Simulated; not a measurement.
# Calculated records

### 1T-SnS2 monolayer in a perpendicular field

The cell holds 3 atoms: 2 S and 1 Sn. Cell: a = 3.665 Å, b = 3.665 Å, c = 20.968 Å, α = 90.0°, β = 90.0°, γ = 120.0°. Vacuum lies along c.

```xyz
3
Lattice="3.6646 0.0000 0.0000 -1.8323 3.1736 0.0000 0.0000 0.0000 20.9684" Properties=species:S:1:pos:R:3
S     1.8323    1.0579    9.0000
Sn    0.0000    0.0000   10.4842
S     0.0000    2.1158   11.9684
```

| Item | Value |
| --- | --- |
| method | plane-wave DFT, PBE-D3(BJ), built-in PAW (set soft_1); PAW set soft_1 (and 1 further level or step) |
| program | unnamed code |
| settings of one run | cutoff 420 eV, 18×18×1 k-mesh, smearing width 0.02585 eV, 1 layers, stack 1T-SnS2 monolayer, PAW set soft 1 |
| cost | 4 runs, 70 s in all on 2 threads of Arm Neoverse V2, shared host (the runs of this entry) |
| notes | The program’s warnings: xc potential rough in thin density. Semilocal functionals give gaps that are too small, and excitons are not included. Spin-orbit coupling is left out, which matters for the bands of elements this heavy. |
| gap without field | 1.57 eV |
| ionisation energy, upper face | 6.76 eV |
| electron affinity, upper face | 5.19 eV |
| equivalent conductor thickness, atoms held | 4.78 Å |

The induced dipole equals that of a perfect conductor 4.78 Å thick, while the outer atoms lie 2.97 Å apart; an out-of-plane ε follows only once a thickness t is chosen, by 1 − 1/ε = 4.78 Å / t. The gap stays within 0.01 eV of 1.57 eV over the fields run, up to 0.1 V/Å in size.

## TiGe2N4 monolayer in a perpendicular field

The cell holds 7 atoms: 4 N, 2 Ge and 1 Ti. Cell: a = 3.037 Å, b = 3.037 Å, c = 25.293 Å, α = 90.0°, β = 90.0°, γ = 120.0°. Vacuum lies along c.

```xyz
7
Lattice="3.0369 0.0000 0.0000 -1.5185 2.6301 0.0000 0.0000 0.0000 25.2929" Properties=species:S:1:pos:R:3
N     0.0000    0.0000    9.0000
Ge    0.0000    1.7534    9.6239
N     0.0000    1.7534   11.5006
Ti    0.0000    0.0000   12.6465
N     0.0000    1.7534   13.7923
Ge    0.0000    1.7534   15.6690
N     0.0000    0.0000   16.2929
```

| Item | Value |
| --- | --- |
| method | plane-wave DFT, PBE-D3(BJ), built-in PAW (set soft_1); PAW set soft_1 (and 1 further level or step) |
| program | unnamed code |
| settings of one run | cutoff 420 eV, 18×18×1 k-mesh, smearing width 0.02585 eV, 1 layers, stack TiGe2N4 monolayer, PAW set soft 1 |
| cost | 4 runs, 3.2 min in all on 2 threads of Arm Neoverse V2, shared host (the runs of this entry) |
| notes | The program’s warnings: xc potential rough in thin density. Semilocal functionals give gaps that are too small, and excitons are not included. Spin-orbit coupling is left out. The outer anions sit over the metal atoms, one of several polytypes of such layers and not the lowest for every compound. |
| gap without field | 1.30 eV |
| ionisation energy, upper face | 6.88 eV |
| electron affinity, upper face | 5.57 eV |
| equivalent conductor thickness, atoms held | 8.32 Å |

The induced dipole equals that of a perfect conductor 8.32 Å thick, while the outer atoms lie 7.29 Å apart; an out-of-plane ε follows only once a thickness t is chosen, by 1 − 1/ε = 8.32 Å / t. The gap stays within 0.01 eV of 1.30 eV over the fields run, up to 0.1 V/Å in size.

[Logs are printed without paths, hosts, clocks, repeated set-up lines and the standing remarks that a program may print on its own settings, such as how far it seeks lower states.]

[Hosts, paths, dates, database ids (printed as entryN), source tags and the programs' standing remarks are cut or masked in the printed files.]

[Maps of the electrostatic potential energy from the program leave out the sawtooth potential of an applied field or a dipole correction, so their vacuum need not be flat; planar profiles and work functions include it.]
